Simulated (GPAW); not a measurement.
# PtSeS (1T multilayer): sheet polarisability

Wanted: the sheet polarisability of PtSeS (1T multilayer), with cost.

Calculated with GPAW 26.7.0; LDA and many-body steps on it, plane waves.

**1. Set-up**

The cell holds 6 atoms: 2 Pt, 2 S and 2 Se. Cell: a = 3.617 Å, b = 3.617 Å, c = 19.200 Å, α = 90.0°, β = 90.0°, γ = 120.0°. It derives from PtSeS. Vacuum lies along c.

Structure file:

```xyz
6
Lattice="3.6170 0.0000 0.0000 -1.8085 3.1324 0.0000 0.0000 0.0000 19.2000" Properties=species:S:1:pos:R:3
Pt    0.0000    0.0000    7.2916
S     0.0000    2.0883    8.4570
Se    1.8085    1.0441    5.9709
Pt    0.0000    0.0000   11.9960
S     0.0000    2.0883   13.1757
Se    1.8085    1.0441   10.7078
```

The structure was relaxed with LDA. The runs that relaxed it are not among those shown. Spin-orbit coupling is left out unless a step names it.

**2. Empty states on the mesh, 12×12×1 mesh, 124 bands**

This step: GPAW 26.7.0; DFT, LDA, plane waves, PAW.

The sums over transitions need many empty states on a uniform mesh; this step solves for them.

Input file run.py:

```python
import json
import numpy as np
from gpaw.mpi import world
from gpaw import GPAW

calc = GPAW('gs.gpw').fixed_density(kpts={'size': (12, 12, 1), 'gamma': True},
    nbands=144,
    convergence={'bands': 124},
    update_fermi_level=True,
    txt='nscf.txt')
calc.write('full.gpw', mode='all')
res = {}
kpts = calc.get_ibz_k_points()
res['kpts'] = kpts
res['eigenvalues'] = [calc.get_eigenvalues(kpt=k) for k in range(len(kpts))]
res['n_electrons'] = calc.get_number_of_electrons()

if world.rank == 0:
    with open('result.json', 'w') as f:
        json.dump(res, f, default=lambda x: x.tolist())
```

Launch:

```
mpirun -n 8 gpaw python run.py
```

Numbers of over 12 decimals in the logs are rounded to 6 here.

Output:

```text
Diagonalizing LCAO Hamiltonian
Converting LCAO to pw mode
convergence criteria:
- Maximum integral of absolute [eigenst]ate change: 4e-08 eV^2 / valence electron
maximum number of iterations: 100

SCF iterations
|iter     |     time |      energy | eigst |  dens |
|iter:   1|  |             | +3.61 |       |
|iter:   2|  |             | +2.35 |       |
|iter:   3|  |             | +1.27 |       |
[...]
|iter:  12|  |             | -6.28 |       |
|iter:  13|  |             | -6.97 |       |
|iter:  14|  |             | -7.40c|       |
SCF steps: 14
  __  _  _
 | _ |_)|_||  |
 |__||  | ||/\| - 26.7.0

Input parameters:
  mode=PW(ecut=450.000000),
  convergence={'bands': 124},
  gpts=array([18, 18, 96]),
  kpts=MonkhorstPack(size=(12, 12, 1), gamma=True),
  maxiter=100,
  nbands=144,
  occupations=Occupations(name='fermi-dirac', width=0.001, fixmagmom=False),
  parallel={},
  xc=XC(name='LDA')
# Writing to full.gpw (mode='all')
  [... matrices ...]

timing:  # [seconds]
  Total: 0.262  # ━━━━━━━━━━━━━━━━━━━━━━━━━━━━━━━━━━━━━━━━━━━━━━━━━━━━━━━━━━━
```

Wall time 73 s (8 MPI ranks of Arm Neoverse V1, shared host); peak memory 1.8 GiB.

Numbers from this step:

```yaml
gap: 0.2877 eV
k_of_the_valence_top: 0.0833, 0, 0
k_of_the_conduction_bottom: 0.3333, 0.3333, 0
least_direct_gap: 0.9728 eV
k_points_computed: 19
lowest_point_of_the_top_converged_band_above_the_valence_top: 30.84 eV
```

On this mesh the gap is 0.288 eV.

**3. RPA response**

The response function is computed on a frequency grid, with local fields up to the given cutoff.

This step: linear response, RPA, on LDA, plane waves, PAW.

Input file run.py:

```python
import json
import numpy as np
from gpaw.mpi import world
from gpaw.response.df import DielectricFunction

df = DielectricFunction('full.gpw',
    ecut=50,
    nbands=124,
    eta=0.2,
    frequencies={'type': 'nonlinear', 'domega0': 0.05, 'omega2': 10.0},
    intraband=False,
    truncation='2D',
    txt='df.txt')
res = {'optical': {}, 'eels': []}
for d in 'x':
    y0, y = df.get_polarizability(direction=d, xc='RPA', filename=None)
    res['optical'][d] = [y0.real, y0.imag, y.real, y.imag]
res['w'] = df.get_frequencies()
for q_c in [[0.0833333333, 0, 0], [0.25, 0, 0], [0.5, 0, 0], [0.75, 0, 0], [1.25, 0, 0]]:
    res['eels'].append(df.get_eels_spectrum(q_c=q_c, xc='RPA', filename=None))

if world.rank == 0:
    with open('result.json', 'w') as f:
        json.dump(res, f, default=lambda x: x.tolist())
```

Launch:

```
mpirun -n 8 gpaw python run.py
```

Output:

```text
Using integrator: PointIntegrator
NonLinearFrequencyDescriptor(from 0.000 to 87.042 eV, 379 points)
Nonperiodic BCs:  [False False  True]
Using integrator: PointIntegrator
NonLinearFrequencyDescriptor(from 0.000 to 87.042 eV, 379 points)
Nonperiodic BCs:  [False False  True]

Calculating chi0 body with:
    Ground state adapter containing:
    Number of spins: 1
    Number of kpoints: 144
    Number of irreducible kpoints: 19
    Number of completely occupied states: 28
    Number of partially occupied states: 28
    Occupied states memory: 13.2890625 M / cpu

    Linear response parametrization:
    q_c: [0.0, 0.0, 0.0]
    Number of frequency points: 379
    Planewave cutoff: 50.0
    Number of bands: 124
    Number of planewaves: 179
    Broadening (eta): 0.2
    comm.size: 8
    kncomm.size: 8
    blockcomm.size: 1

    Memory estimate of potentially large arrays:
        chi0_wGG: 185.295700 M / cpu
Integrating chi0 body.

Symmetries of q_c:
    Direct symmetries (Uq -> q): 6
    Indirect symmetries (TUq -> q): 6
In total 12 allowed symmetries.

  [... matrices ...]
19 groups of equivalent kpoints. 86.805556% reduction.

Integral kind: spectral function

Calculating chi0 optical extensions with:
    Ground state adapter containing:
    Number of spins: 1
    Number of kpoints: 144
    Number of irreducible kpoints: 19
    Number of completely occupied states: 28
    Number of partially occupied states: 28
    Occupied states memory: 13.2890625 M / cpu

    Linear response parametrization:
    Number of frequency points: 379
    Planewave cutoff: 50.0
    Number of bands: 124
    Number of planewaves: 179
    Broadening (eta): 0.2
Integrating chi0 head and wings.

Symmetries of q_c:
    Direct symmetries (Uq -> q): 6
    Indirect symmetries (TUq -> q): 6
In total 12 allowed symmetries.

  [... matrices ...]
19 groups of equivalent kpoints. 86.805556% reduction.

Integral kind: spectral function wings

Calculating chi0 body with:
    Ground state adapter containing:
    Number of spins: 1
    Number of kpoints: 144
    Number of irreducible kpoints: 19
    Number of completely occupied states: 28
    Number of partially occupied states: 28
    Occupied states memory: 13.2890625 M / cpu

    Linear response parametrization:
    q_c: [0.0833333333, 0.0, 0.0]
    Number of frequency points: 379
    Planewave cutoff: 50.0
    Number of bands: 124
    Number of planewaves: 169
    Broadening (eta): 0.2
    comm.size: 8
    kncomm.size: 8
    blockcomm.size: 1

    Memory estimate of potentially large arrays:
        chi0_wGG: 165.170578 M / cpu
Integrating chi0 body.

Symmetries of q_c:
    Direct symmetries (Uq -> q): 2
    Indirect symmetries (TUq -> q): 0
In total 2 allowed symmetries.

  [... matrices ...]
78 groups of equivalent kpoints. 45.833333% reduction.

Integral kind: spectral function

[... 4 further calls ...]
```

Run time: 2.6 min. Hardware: 8 MPI ranks; peak memory 6 GiB; 17 min of CPU time.

Numbers from this step:

```yaml
static_polarisability_of_the_sheet_a: 19.41
the_same_without_local_fields: 21.06
```

The static value is 19.41.

RPA, broadening 0.2 eV. Table of Im polarisability of the sheet by photon energy; read off at these points:

| photon energy (eV) | xx, no local fields (Å) | xx, local fields (Å) |
| --- | --- | --- |
| 0.0 | 0 | 0 |
| 1.0 | 13.3 | 12.2 |
| 1.6 | 21.8 | 19.6 |
| 2.0 | 16.9 | 15.3 |
| 2.4 | 18.9 | 17.3 |
| 3.0 | 12.9 | 12.1 |
| 4.0 | 6.47 | 6.52 |
| 5.0 | 3.80 | 3.77 |
| 6.0 | 4.71 | 4.58 |
| 7.0 | 5.77 | 5.61 |
| 8.0 | 4.20 | 4.15 |
| 9.0 | 2.58 | 2.31 |
| 10.0 | 2.28 | 1.86 |
| 11.0 | 2.72 | 2.13 |
| 12.0 | 2.95 | 2.36 |
| 13.0 | 2.19 | 1.90 |
| 14.0 | 1.63 | 1.36 |
| 15.0 | 1.33 | 1.09 |
| 16.0 | 0.940 | 1.03 |
| 17.0 | 0.674 | 0.825 |
| 18.0 | 0.540 | 0.659 |
| 19.0 | 0.434 | 0.537 |
| 20.0 | 0.344 | 0.463 |
| 21.0 | 0.293 | 0.394 |
| 22.0 | 0.263 | 0.381 |
| 23.0 | 0.216 | 0.317 |
| 24.0 | 0.200 | 0.271 |
| 25.0 | 0.181 | 0.248 |
| 26.0 | 0.163 | 0.208 |
| 27.0 | 0.157 | 0.184 |
| 28.0 | 0.150 | 0.177 |
| 29.0 | 0.129 | 0.161 |
| 30.0 | 0.116 | 0.148 |
| 31.0 | 0.102 | 0.131 |
| 32.0 | 0.0930 | 0.117 |
| 33.0 | 0.0794 | 0.107 |
| 34.0 | 0.0660 | 0.0936 |
| 35.0 | 0.0533 | 0.0824 |
| 36.0 | 0.0371 | 0.0693 |
| 37.0 | 0.0289 | 0.0575 |
| 38.0 | 0.0150 | 0.0388 |
| 39.0 | 0.00907 | 0.0170 |

**4. RPA response, local-field cutoff (12×12×1 mesh, 124 bands, screening to 15 eV, broadening 0.2 eV)**

Changes to run.py since step 3:

```diff
@@ -6,3 +6,3 @@
 df = DielectricFunction('full.gpw',
-    ecut=50,
+    ecut=15,
     nbands=124,
@@ -18,3 +18,3 @@
 res['w'] = df.get_frequencies()
-for q_c in [[0.0833333333, 0, 0], [0.25, 0, 0], [0.5, 0, 0], [0.75, 0, 0], [1.25, 0, 0]]:
+for q_c in [[0.5, 0, 0]]:
     res['eels'].append(df.get_eels_spectrum(q_c=q_c, xc='RPA', filename=None))
```

Launch:

```
mpirun -n 8 gpaw python run.py
```

Output:

```text
Using integrator: PointIntegrator
NonLinearFrequencyDescriptor(from 0.000 to 87.042 eV, 379 points)
Nonperiodic BCs:  [False False  True]
Using integrator: PointIntegrator
NonLinearFrequencyDescriptor(from 0.000 to 87.042 eV, 379 points)
Nonperiodic BCs:  [False False  True]

Calculating chi0 body with:
    Ground state adapter containing:
    Number of spins: 1
    Number of kpoints: 144
    Number of irreducible kpoints: 19
    Number of completely occupied states: 28
    Number of partially occupied states: 28
    Occupied states memory: 13.2890625 M / cpu

    Linear response parametrization:
    q_c: [0.0, 0.0, 0.0]
    Number of frequency points: 379
    Planewave cutoff: 15.0
    Number of bands: 124
    Number of planewaves: 13
    Broadening (eta): 0.2
    comm.size: 8
    kncomm.size: 8
    blockcomm.size: 1

    Memory estimate of potentially large arrays:
        chi0_wGG: 0.977341 M / cpu
Integrating chi0 body.

Symmetries of q_c:
    Direct symmetries (Uq -> q): 6
    Indirect symmetries (TUq -> q): 6
In total 12 allowed symmetries.

  [... matrices ...]
19 groups of equivalent kpoints. 86.805556% reduction.

Integral kind: spectral function

Calculating chi0 optical extensions with:
    Ground state adapter containing:
    Number of spins: 1
    Number of kpoints: 144
    Number of irreducible kpoints: 19
    Number of completely occupied states: 28
    Number of partially occupied states: 28
    Occupied states memory: 13.2890625 M / cpu

    Linear response parametrization:
    Number of frequency points: 379
    Planewave cutoff: 15.0
    Number of bands: 124
    Number of planewaves: 13
    Broadening (eta): 0.2
Integrating chi0 head and wings.

Symmetries of q_c:
    Direct symmetries (Uq -> q): 6
    Indirect symmetries (TUq -> q): 6
In total 12 allowed symmetries.

  [... matrices ...]
19 groups of equivalent kpoints. 86.805556% reduction.

Integral kind: spectral function wings

Calculating chi0 body with:
    Ground state adapter containing:
    Number of spins: 1
    Number of kpoints: 144
    Number of irreducible kpoints: 19
    Number of completely occupied states: 28
    Number of partially occupied states: 28
    Occupied states memory: 13.2890625 M / cpu

    Linear response parametrization:
    q_c: [0.5, 0.0, 0.0]
    Number of frequency points: 379
    Planewave cutoff: 15.0
    Number of bands: 124
    Number of planewaves: 32
    Broadening (eta): 0.2
    comm.size: 8
    kncomm.size: 8
    blockcomm.size: 1

    Memory estimate of potentially large arrays:
        chi0_wGG: 5.921875 M / cpu
Integrating chi0 body.

Symmetries of q_c:
    Direct symmetries (Uq -> q): 2
    Indirect symmetries (TUq -> q): 2
In total 4 allowed symmetries.

  [... matrices ...]
43 groups of equivalent kpoints. 70.138889% reduction.

Integral kind: spectral function
```

Run time: 58 s. Hardware: 8 MPI ranks; peak memory 3 GiB.

This step gave:

```yaml
static_polarisability_of_the_sheet_a: 21.06
the_same_without_local_fields: 21.06
```

The static value is 21.06.

The Im polarisability of the sheet has structure finer than the step of the table below, so its rows give means over 2 eV, whole bins alone (the curve runs from 0 to 39.8 eV). Peaks (eV: height): xx, no local fields 1.6: 21.8; xx, local fields 1.6: 21.8.

RPA, broadening 0.2 eV. Im polarisability of the sheet against photon energy; means over each step:

| photon energy (eV) | xx, no local fields (Å) | xx, local fields (Å) |
| --- | --- | --- |
| 2 | 17.4 | 17.4 |
| 4 | 7.24 | 7.24 |
| 6 | 4.83 | 4.83 |
| 8 | 4.26 | 4.26 |
| 10 | 2.42 | 2.42 |
| 12 | 2.74 | 2.74 |
| 14 | 1.67 | 1.67 |
| 16 | 0.948 | 0.948 |
| 18 | 0.544 | 0.544 |
| 20 | 0.350 | 0.350 |
| 22 | 0.259 | 0.259 |
| 24 | 0.198 | 0.198 |
| 26 | 0.165 | 0.165 |
| 28 | 0.147 | 0.147 |
| 30 | 0.116 | 0.116 |
| 32 | 0.0916 | 0.0916 |
| 34 | 0.0664 | 0.0664 |
| 36 | 0.0390 | 0.0390 |
| 38 | 0.0165 | 0.0165 |

**5. RPA response, fewer bands (12×12×1 mesh, 33 bands, screening to 50 eV, broadening 0.2 eV)**

Changes to run.py since step 4:

```diff
@@ -6,4 +6,4 @@
 df = DielectricFunction('full.gpw',
-    ecut=15,
-    nbands=124,
+    ecut=50,
+    nbands=33,
     eta=0.2,
@@ -18,3 +18,3 @@
 res['w'] = df.get_frequencies()
-for q_c in [[0.5, 0, 0]]:
+for q_c in []:
     res['eels'].append(df.get_eels_spectrum(q_c=q_c, xc='RPA', filename=None))
```

Launch:

```
mpirun -n 8 gpaw python run.py
```

Output:

```text
Using integrator: PointIntegrator
NonLinearFrequencyDescriptor(from 0.000 to 59.815 eV, 345 points)
Nonperiodic BCs:  [False False  True]
Using integrator: PointIntegrator
NonLinearFrequencyDescriptor(from 0.000 to 59.815 eV, 345 points)
Nonperiodic BCs:  [False False  True]

Calculating chi0 body with:
    Ground state adapter containing:
    Number of spins: 1
    Number of kpoints: 144
    Number of irreducible kpoints: 19
    Number of completely occupied states: 28
    Number of partially occupied states: 28
    Occupied states memory: 13.2890625 M / cpu

    Linear response parametrization:
    q_c: [0.0, 0.0, 0.0]
    Number of frequency points: 345
    Planewave cutoff: 50.0
    Number of bands: 33
    Number of planewaves: 179
    Broadening (eta): 0.2
    comm.size: 8
    kncomm.size: 8
    blockcomm.size: 1

    Memory estimate of potentially large arrays:
        chi0_wGG: 168.672867 M / cpu
Integrating chi0 body.

Symmetries of q_c:
    Direct symmetries (Uq -> q): 6
    Indirect symmetries (TUq -> q): 6
In total 12 allowed symmetries.

  [... matrices ...]
19 groups of equivalent kpoints. 86.805556% reduction.

Integral kind: spectral function

Calculating chi0 optical extensions with:
    Ground state adapter containing:
    Number of spins: 1
    Number of kpoints: 144
    Number of irreducible kpoints: 19
    Number of completely occupied states: 28
    Number of partially occupied states: 28
    Occupied states memory: 13.2890625 M / cpu

    Linear response parametrization:
    Number of frequency points: 345
    Planewave cutoff: 50.0
    Number of bands: 33
    Number of planewaves: 179
    Broadening (eta): 0.2
Integrating chi0 head and wings.

Symmetries of q_c:
    Direct symmetries (Uq -> q): 6
    Indirect symmetries (TUq -> q): 6
In total 12 allowed symmetries.

  [... matrices ...]
19 groups of equivalent kpoints. 86.805556% reduction.

Integral kind: spectral function wings
```

Run time: 18 s. Hardware: 8 MPI ranks; peak memory 5.4 GiB.

This step gave:

| Property | Result |
| --- | --- |
| static polarisability of the sheet (Å) | 18.00 |
| the same without local fields | 19.38 |

**6. RPA response, scissors (12×12×1 mesh, 124 bands, screening to 50 eV, broadening 0.2 eV)**

Changes to run.py since step 5:

```diff
@@ -7,3 +7,3 @@
     ecut=50,
-    nbands=33,
+    nbands=124,
     eta=0.2,
@@ -12,2 +12,3 @@
     truncation='2D',
+    eshift=0.5,
     txt='df.txt')
```

Launch:

```
mpirun -n 8 gpaw python run.py
```

Output:

```text
Using integrator: PointIntegrator
NonLinearFrequencyDescriptor(from 0.000 to 87.042 eV, 379 points)
Nonperiodic BCs:  [False False  True]
Using integrator: PointIntegrator
NonLinearFrequencyDescriptor(from 0.000 to 87.042 eV, 379 points)
Nonperiodic BCs:  [False False  True]

Calculating chi0 body with:
    Ground state adapter containing:
    Number of spins: 1
    Number of kpoints: 144
    Number of irreducible kpoints: 19
    Number of completely occupied states: 28
    Number of partially occupied states: 28
    Occupied states memory: 13.2890625 M / cpu

[...]
Number of spins: 1
    Number of kpoints: 144
    Number of irreducible kpoints: 19
    Number of completely occupied states: 28
    Number of partially occupied states: 28
    Occupied states memory: 13.2890625 M / cpu

    Linear response parametrization:
    Number of frequency points: 379
    Planewave cutoff: 50.0
    Number of bands: 124
    Number of planewaves: 179
    Broadening (eta): 0.2
Integrating chi0 head and wings.

Symmetries of q_c:
    Direct symmetries (Uq -> q): 6
    Indirect symmetries (TUq -> q): 6
In total 12 allowed symmetries.

  [... matrices ...]
19 groups of equivalent kpoints. 86.805556% reduction.

Integral kind: spectral function wings
```

The job ended after 31 s (8 MPI ranks; peak memory 6 GiB).

Numbers from this step:

| Item | Value |
| --- | --- |
| static polarisability of the sheet (Å) | 15.64 |
| the same without local fields | 16.85 |

The static value is 15.64.

The Im polarisability of the sheet has structure finer than the step of the table below, so its rows give means over 2 eV, whole bins alone (the curve runs from 0 to 39.8 eV). Peaks (eV: height): xx, no local fields 2.2: 22.0; xx, local fields 2.2: 20.0.

RPA, broadening 0.2 eV. Table of Im polarisability of the sheet by photon energy; means over each step:

| photon energy (eV) | xx, no local fields (Å) | xx, local fields (Å) |
| --- | --- | --- |
| 2 | 15.4 | 14.0 |
| 4 | 10.1 | 9.70 |
| 6 | 4.48 | 4.40 |
| 8 | 4.97 | 4.89 |
| 10 | 2.46 | 2.13 |
| 12 | 2.81 | 2.23 |
| 14 | 1.92 | 1.65 |
| 16 | 1.12 | 1.07 |
| 18 | 0.610 | 0.754 |
| 20 | 0.391 | 0.500 |
| 22 | 0.278 | 0.393 |
| 24 | 0.210 | 0.299 |
| 26 | 0.172 | 0.228 |
| 28 | 0.153 | 0.183 |
| 30 | 0.123 | 0.156 |
| 32 | 0.0976 | 0.126 |
| 34 | 0.0730 | 0.101 |
| 36 | 0.0457 | 0.0766 |
| 38 | 0.0219 | 0.0483 |

**7. RPA response, unknown integration mode (12×12×1 mesh, 124 bands, screening to 30 eV, broadening 0.2 eV)**

Changes to run.py since step 6:

```diff
@@ -6,3 +6,3 @@
 df = DielectricFunction('full.gpw',
-    ecut=50,
+    ecut=30,
     nbands=124,
@@ -12,3 +12,3 @@
     truncation='2D',
-    eshift=0.5,
+    integrationmode='gaussian',
     txt='df.txt')
```

Launch:

```
mpirun -n 8 gpaw python run.py
```

Output:

```text

--- the script ended with ---
ValueError: Integration mode "gaussian" not implemented.
```

Wall time 17 s (8 MPI ranks); peak memory 1.3 GiB.

The run stopped with an error after 17 s.

The program's words: ValueError: Integration mode "gaussian" not implemented.

The fault put into this input: unknown integration mode.

**8. The runs together**

Times are wall times on 8 MPI ranks of Arm Neoverse V1, shared host, good to a factor of about two.

The polarisability of a sheet is α = (ε − 1) L / 4π, with L the height of the cell, and does not depend on L.

| run | static polarisability (Å) | without local fields | time |
| --- | --- | --- | --- |
| RPA response | 19.41 | 21.06 | 2.6 min |
| RPA response, local-field cutoff (12×12×1 mesh, 124 bands, screening to 15 eV, broadening 0.2 eV) | 21.06 | 21.06 | 58 s |
| RPA response, fewer bands (12×12×1 mesh, 33 bands, screening to 50 eV, broadening 0.2 eV) | 18.00 | 19.38 | 18 s |
| RPA response, scissors (12×12×1 mesh, 124 bands, screening to 50 eV, broadening 0.2 eV) | 15.64 | 16.85 | 31 s |

**9. What came out**

```json
{
 "RPA response": "static polarisability (Å) 19.41",
 "RPA response, local-field cutoff (12×12×1 mesh, 124 bands, screening to 15 eV, broadening 0.2 eV)": "static polarisability (Å) 21.06",
 "RPA response, fewer bands (12×12×1 mesh, 33 bands, screening to 50 eV, broadening 0.2 eV)": "static polarisability (Å) 18.00",
 "RPA response, scissors (12×12×1 mesh, 124 bands, screening to 50 eV, broadening 0.2 eV)": "static polarisability (Å) 15.64"
}
```

In words: In the optical limit the electronic static polarisability (Å) is 19.41, against 21.06 without local fields. RPA response, local-field cutoff (12×12×1 mesh, 124 bands, screening to 15 eV, broadening 0.2 eV): static polarisability (Å) = 21.06. RPA response, fewer bands (12×12×1 mesh, 33 bands, screening to 50 eV, broadening 0.2 eV): static polarisability (Å) = 18.00. RPA response, scissors (12×12×1 mesh, 124 bands, screening to 50 eV, broadening 0.2 eV): static polarisability (Å) = 15.64. ε(0) converges slowly with a Γ-centred mesh, and this one is not shown settled. Unless a shift is named, the levels are those of the density functional, and only a kernel with a long-range part can bind an exciton.

[Paths, hosts, dates, memory and timing lines, banners, echoed tables and standing remarks are left out of the program output.]

[Logs are printed without paths, hosts, clocks, repeated set-up lines and the standing remarks that a program may print on its own settings, such as how far it seeks lower states.]

[Runs of the session that timed out or met a known fault of the program may be left out.]

[Hosts, paths, dates, database ids (printed as entryN), source tags and the programs' standing remarks are cut or masked in the printed files.]
